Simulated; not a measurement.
Records of electronic-structure calculations.

```
! title: H-capped ZnSe nanowire along [110] (30 atoms): repeated cells from small to large
! method: Kohn-Sham DFT, PBE, PAW (set soft_2, large core), plane waves (and 1 further level or step)
! program: unnamed code
! settings of one run: cutoff 420 eV, 1×1×4 k-mesh, Fermi-Dirac occupations, smearing width 0.025 eV, threads 4, outputs asked (dos, eigenvalues, forces, populations), repeats 1×1×1, PAW set soft 2
! cost: 8 runs, 25 min in all on 4 threads of Arm Neoverse V1, shared host (the runs of this entry)
! notes: The program’s warnings: datasets by core. 7 levels are partly filled by over 2 % (on the run’s k-points), and the list of levels jumps by 0.69 eV between +0.07 and +0.76 eV: the Fermi level sits among few, sparse states, as at a band edge, among defect levels or in a metal whose levels bunch into shells on a coarse mesh. The geometry was built by rule and isn’t relaxed at this level: its force components are 0.49 eV/Å r.m.s. Beside vacuum, support functions can miss their usual error bounds without a warning.
! free energy per atom: -1408.9274 eV/atom
! r.m.s. force component: 0.4866 eV/Å
! wall time of the 8 DFT runs: 25 min
CELL_PARAMETERS angstrom
16.45779 0.00000 0.00000
0.00000 15.53902 0.00000
0.00000 0.00000 8.01576
ATOMIC_POSITIONS crystal
Zn 0.49923 0.36974 0.24856
Se 0.58459 0.37093 0.99805
Zn 0.49936 0.36928 0.75443
Se 0.58667 0.37021 0.50086
Zn 0.32714 0.50058 0.99484
Se 0.41316 0.49907 0.24853
Zn 0.49861 0.62973 0.24679
Se 0.58601 0.62858 0.99759
Zn 0.32932 0.49911 0.49969
Se 0.41423 0.50088 0.75052
Zn 0.50033 0.62866 0.74778
Se 0.58524 0.62767 0.50168
Zn 0.67406 0.49890 0.00026
Zn 0.67201 0.49979 0.50020
H 0.44579 0.29059 0.24903
H 0.63888 0.29389 0.00155
H 0.44475 0.29053 0.74738
H 0.63991 0.29356 0.49690
H 0.27312 0.42052 0.00365
H 0.27330 0.58149 0.00333
H 0.44499 0.70858 0.24951
H 0.63739 0.70651 0.00026
H 0.27316 0.58117 0.50088
H 0.27307 0.41715 0.50232
H 0.44333 0.71163 0.75087
H 0.63673 0.70398 0.49778
H 0.72694 0.50175 0.15912
H 0.72519 0.50107 0.84812
H 0.72483 0.50089 0.34269
H 0.72468 0.50290 0.65816
```

[Logs are printed without paths, hosts, clocks, repeated set-up lines and the standing remarks that a program may print on its own settings, such as how far it seeks lower states.]

[Hosts, paths, dates, database ids (printed as entryN), source tags and the programs' standing remarks are cut or masked in the printed files.]
